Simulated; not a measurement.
# Fe (Im-3m) as a conductor: channels at the Fermi level, part 5 of 5

Wanted: the ballistic conductance of Fe (Im-3m) along low-index directions, as a figure of merit for narrow wires.

unnamed code; plane-wave DFT, PBE, PAW files, collinear spin; ballistic transport by layer matching (Landauer), zero bias.

So far. Step 5 (Current along the normal of (111)): The ballistic conductance of the lead is 1.3e15 S/m², 4.5 % over the 1.2e15 S/m² of the last finished run.

**9. Transmission mesh of span 130 Å: output.transmission.kmesh = [56, 56]**

This rung of the mesh ladder takes 56×56 points.

Input file input.yaml:

```yaml
crystal:
  lattice:
    - [2.4824618199, 0.0, 0.0]
    - [-0.8274872733, 2.3404874492, 0.0]
    - [0.0, 0.0, 4.0538431765]
  atoms:
    - { symbol: Fe, position: [0.0, 0.0, 0.0], spin: 3.0 }
    - { symbol: Fe, position: [0.5, 0.5, 0.5], spin: 3.0 }
magnetization:
  spin_polarized: true
hamiltonian:
  xc: pbe
scf:
  occupations: { method: fermi_dirac, width: 0.1 }
kpoints:
  mp_grid: { grid: [17, 17, 10] }
output:
  transmission:
    leads: [[0, 0]]
    kmesh: [56, 56]
    e_range: [-0.27, 0.27]
    de: 0.036
```

Command:

```bash
> dft run input.yaml --threads 4 --pin off --max-ram 15360MiB --backend cpu --events-out ev --progress --plain --runs-dir out
```

Numbers of over 12 decimals in the logs are rounded to 6 here.

The log of the run:

```text
[...]
Crystal: 2 atoms, lattice volume = 23.554 Å³
Basis set: ecut = 420 eV, 459 PW (Γ)
Bands: 23, of which v1, the nominal top of the filled ones, is band 16 counted from 1 (15 counted from 0)
Symmetry: 16 space group operations
[...]
k-points: 486 of 2890
[...]
Starting moments: Σ|m| = 6 μB on 2 of 2 sites
[...]
SCF iter   1: F=—  HF=-8961.094407 eV  |F-HF|=—  |Δ(HF+E_count)|=         —  Δρ=1.19e-1 (↑1.19e-1 ↓4.51e-2)  dr2=2.49e0  dr2_m=9.06e-1  M=4.313 μB ∫|m|=4.394 μB  β_m=0.30  ethr=3.10e-3  ⟨swp⟩=4.2  Hψ=80322  notcnv=0
[...]
SCF iter  10: F=-8960.984247 eV  HF=-8960.984247 eV  |F-HF|=8.73e-11  |Δ(HF+E_count)|=   1.44e-8  Δρ=1.06e-6 (↑1.06e-6 ↓4.29e-7)  dr2=5.04e-11  dr2_m=1.08e-10  M=4.450 μB ∫|m|=4.702 μB  ethr=6.74e-12  ⟨swp⟩=2.0  Hψ=67394  notcnv=0
SCF 1 converged in 10 iterations: F = -8960.984247 eV  dr2 = 5.04e-11
[...]
transmission: 978 of 9756 steps passed
transmission: 1956 of 9756 steps passed
[...]
transmission: 9756 of 9756 steps passed
SCF converged after 10 iterations
Magnetization: 4.4497 μB (18.2248 up, 13.7752 down)
Absolute magnetization: 4.7024 μB (∫|ρ↑−ρ↓|, with the PAW one-centre terms)
[...]
Per-site moments (μB) at R_I (Å): [(2.277918, 1.024016), (2.277918, 1.024016)]
Free energy (F): -8960.984247 eV
[...]
Internal energy: -8960.919347 eV  (E = F + TS)
E sigma→0 (E₀):  -8960.951797 eV
Entropy (-TS):   -0.064900 eV (-32.450 meV/atom)
Fermi energy:    17.729029 eV
[...]
--- Band table (eV; the first three rows and the last of 972) ---
  k-point 0 ↑: bands = [... 12 lower, 15.4943, 15.4944, 16.6448, 16.6449, 16.7088, 16.8232, 18.0695, 18.1839, ... 3 higher]
  k-point 1 ↑: bands = [... 12 lower, 15.4926, 15.5474, 16.6173, 16.6469, 16.6806, 16.8164, 17.7950, 17.9931, ... 3 higher]
  k-point 2 ↑: bands = [... 12 lower, 15.4802, 15.7042, 16.5398, 16.5501, 16.6537, 16.7975, 17.0236, 17.7768, ... 3 higher]
  k-point 485 ↓: bands = [... 12 lower, 17.7462, 17.7462, 18.4854, 18.4854, 20.1586, 20.1586, 23.4156, 23.4156, ... 3 higher]
--- Transmission ---
  basis      : 51 plane waves across, 6 finite elements along
  points     : 813, standing for a mesh of 56 x 56
[...]
crystal 0  : Fe2, at the sites [0, 0], period 4.0538 Å: whole cells are its period
[...]
filled         : 12.8 meV over the level at which it is neutral
    channels       : 1.327806e0 up, 5.459184e-1 down
[...]
slowest decay  : 0.0085 /Å at (0.4107, 0.0536)
```

Wall time 2.5 min (4 threads of AMD EPYC 9R45, shared host); peak memory 0.71 GiB.

Numbers from this step:

| Property | Result |
| --- | --- |
| free energy | -8960.9842 eV |
| energy at zero smearing | -8960.9518 eV |
| magnetization | 4.450 μB |
| absolute magnetization | 4.702 μB |
| site moments | 2.278, 2.278 μB |
| cell area | 5.810 Å² |
| ballistic conductance of the lead | 1.26e15 S/m² |
| estimated errors of the lead's conductance | 0, 1.2, 1 % (band edges, k-mesh, distance from neutral) |
| lead conductance per cell | 0.9431 G₀ |

Per spin. Table of open channels, zone mean by energy, zero at the Fermi level:

```tsv
energy (eV)	lead up	lead down
-0.270	1.48	0.762
-0.234	1.49	0.718
-0.198	1.46	0.673
-0.162	1.42	0.656
-0.126	1.44	0.625
-0.090	1.38	0.588
-0.054	1.38	0.592
-0.018	1.36	0.557
0.018	1.33	0.546
0.054	1.27	0.541
0.090	1.15	0.543
0.126	1.05	0.527
0.162	0.951	0.524
0.198	0.872	0.533
0.234	0.816	0.527
0.270	0.745	0.526
```

Open channels over k1 and k2. At -0.0180 eV from the Fermi level (the log's summary may quote the solved energy on the other side of it), spin up.

Ten even steps from '_' (0.00) to '@' (2.95), each cell a mean:
```
##++####==++**************************************++====**%%
++##@@%%==++****************::..==**********************++==
--**++++++++==::....----++==------++--::::::..________==**--
--**++==********++--------------------::______________==**==
******--************==------------------::____________==****
******::==************++--------------------::________++****
******::::==************++--------------------..____..******
******++::----++**********==--------------------::__..******
********--------==**********==--------------------==::******
******====----------==++******----------------------++==****
****....==--------------==++**++==------------------==__==**
****--::==--------------------******++--------------==..++**
******++==--------------------==********++----------++******
******++..----------------------++**********==--------******
******++____::--------------------++**********++----::******
******++______::--------------------++************==..==****
******..________..--------------------==************--==****
==****..____________::------------------==**********++==****
--++**..______________::==------------::::--==********--++==
--==**--::::::::==++++++++==....::****++==::----====++%%%%**
****++++********************++--********************++@@##**
##%%++----==************************************++----++**##
```
Columns: k1 (b1) from -0.5 to 0.482; rows upwards: k2 (b2) from -0.5 to 0.482.

Open channels over k1 and k2. At -0.0180 eV from the Fermi level (the log's summary may quote the solved energy on the other side of it), spin down.

Values, 12 rows by 16 columns, each cell a mean:
```
2.00 1.67 1.00 1.00 0.37 0.00 0.06 1.41 2.00 1.14 0.00 0.22 1.00 1.00 1.12 1.78
1.07 1.03 1.00 1.00 0.86 0.00 0.00 0.00 0.14 0.02 0.00 0.43 1.00 1.00 1.00 1.02
1.00 1.00 1.00 1.00 1.22 0.00 0.00 0.00 0.00 0.00 0.00 0.45 1.00 1.00 1.00 1.00
0.00 0.24 0.43 0.67 0.86 0.00 0.00 0.00 0.00 0.00 0.00 0.24 0.31 0.43 0.21 0.15
0.08 0.00 0.00 0.00 0.00 0.00 0.36 0.68 0.68 0.44 0.00 0.00 0.00 0.00 0.02 0.51
1.88 0.73 0.00 0.00 0.00 0.00 1.02 1.98 1.98 1.43 0.00 0.00 0.00 0.00 0.78 2.00
1.92 1.14 0.00 0.00 0.00 0.00 0.84 1.78 1.98 1.43 0.00 0.00 0.00 0.00 0.12 1.35
0.10 0.02 0.00 0.00 0.00 0.00 0.14 0.31 0.35 0.29 0.00 0.00 0.00 0.00 0.00 0.00
0.31 0.43 0.58 0.58 0.43 0.00 0.00 0.00 0.00 0.00 0.00 0.86 1.01 0.64 0.58 0.21
1.00 1.00 1.00 1.00 0.80 0.00 0.00 0.00 0.00 0.00 0.00 0.82 1.00 1.00 1.00 1.00
1.18 1.00 1.00 1.00 0.65 0.00 0.02 0.51 0.24 0.00 0.00 0.53 1.00 1.00 1.06 1.29
1.98 1.43 1.00 1.00 0.45 0.00 0.65 2.00 1.96 0.49 0.00 0.00 1.00 1.00 1.43 2.00
```
Columns: k1 (b1) from -0.5 to 0.482; rows upwards: k2 (b2) from -0.5 to 0.482.

Spin up, k parallel (0, 0); listed up to 1.5 Å⁻¹. The Im kz of the slowest decaying states by energy, zero at the Fermi level:

```tsv
energy (eV)	decay 1 (Å⁻¹)	decay 2 (Å⁻¹)	decay 3 (Å⁻¹)	decay 4 (Å⁻¹)
-0.270	0.624	0.834	0.983	1.03
-0.234	0.634	0.849	0.997	1.03
-0.198	0.643	0.864	1.01	1.04
-0.162	0.652	0.878	1.02	1.04
-0.126	0.661	0.892	1.03	1.05
-0.090	0.670	0.905	1.04	1.06
-0.054	0.678	0.918	1.05	1.06
-0.018	0.686	0.931	1.06	1.07
0.018	0.694	0.943	1.07	1.07
0.054	0.701	0.955	1.08	1.08
0.090	0.709	0.966	1.08	1.09
0.126	0.716	0.977	1.09	1.10
0.162	0.723	0.988	1.09	1.11
0.198	0.730	0.999	1.10	1.11
0.234	0.737	1.01	1.10	1.12
0.270	0.744	1.02	1.11	1.13
```

Spin down, k parallel (0, 0); listed up to 1.5 Å⁻¹. Im kz of the slowest decaying states against energy, zero at the Fermi level:

```tsv
energy (eV)	decay 1 (Å⁻¹)	decay 2 (Å⁻¹)	decay 3 (Å⁻¹)
-0.270	0.103	0.330	1.43
-0.234	0.189	0.394	1.43
-0.198	0.246	0.430	1.42
-0.162	0.291	0.456	1.41
-0.126	0.329	0.475	1.41
-0.090	0.363	0.491	1.40
-0.054	0.393	0.504	1.40
-0.018	0.420	0.514	1.39
0.018	0.445	0.523	1.38
0.054	0.468	0.531	1.38
0.090	0.490	0.537	1.37
0.126	0.511	0.542	1.36
0.162	0.530	0.546	1.36
0.198	0.549	0.549	1.35
0.234	0.552	0.566	1.34
0.270	0.554	0.583	1.33
```

**10. Conductance against the mesh**

This step: plane-wave DFT, PBE, PAW files, collinear spin; ballistic transport by layer matching (Landauer), zero bias; conductance against the mesh across the current.

The ballistic conductance of the lead by span of the mesh:

```tsv
span of the mesh (Å)	ballistic conductance of the lead (S/m²)
20.0	1.1e15
40.0	1.2e15
80.0	1.2e15
130.0	1.3e15
```

**11. Results**

```yaml
sharvin_conductance_along_the_normal_of_100: 1.4e15 S/m²
sharvin_conductance_along_the_normal_of_110: 1.2e15 S/m²
sharvin_conductance_along_the_normal_of_111: 1.3e15 S/m²
dos_at_the_fermi_level_per_atom: 1.04 states/eV an atom
r_m_s_fermi_speed: 4.3e5 m/s
resistivity_x_relaxation_time: 1.2e-21 Ω m s
```

In words: Fe (Im-3m) conducts ballistically at 1.2 to 1.4×10¹⁵ S/m², near copper's free-electron value, G0 k_F²/4π = 1.14×10¹⁵ S/m² for k_F = 1.36 Å⁻¹. The mean over these directions is 1.3×10¹⁵ S/m²; for a spherical Fermi surface 3/(4 G/A) would give ρλ = 5.7×10⁻¹⁶ Ω m², and narrow wires want a small ρλ. The best direction conducts 8.7 % more than the worst, well beyond the error estimate of up to 2.6 % for each. Along the first direction spin up carries 69 % of the channels, in the thermal mean. This Fermi surface has several sheets, so the spherical formula is a guide alone. With the measured resistivity, 9.98 µΩ cm at 300 K (CRC Handbook of Chemistry and Physics, 84th ed., 2003, Electrical Resistivity of Pure Metals), ρτ gives a relaxation time of 12 fs and a mean free path near 5.0 nm. A ballistic conductance counts channels; it says nothing of how often electrons scatter. One magnetic start was tried, and the two spins conduct in parallel without mixing.

[Logs are printed without paths, hosts, clocks, repeated set-up lines and the standing remarks that a program may print on its own settings, such as how far it seeks lower states.]

[Hosts, paths, dates, database ids (printed as entryN), source tags and the programs' standing remarks are cut or masked in the printed files.]
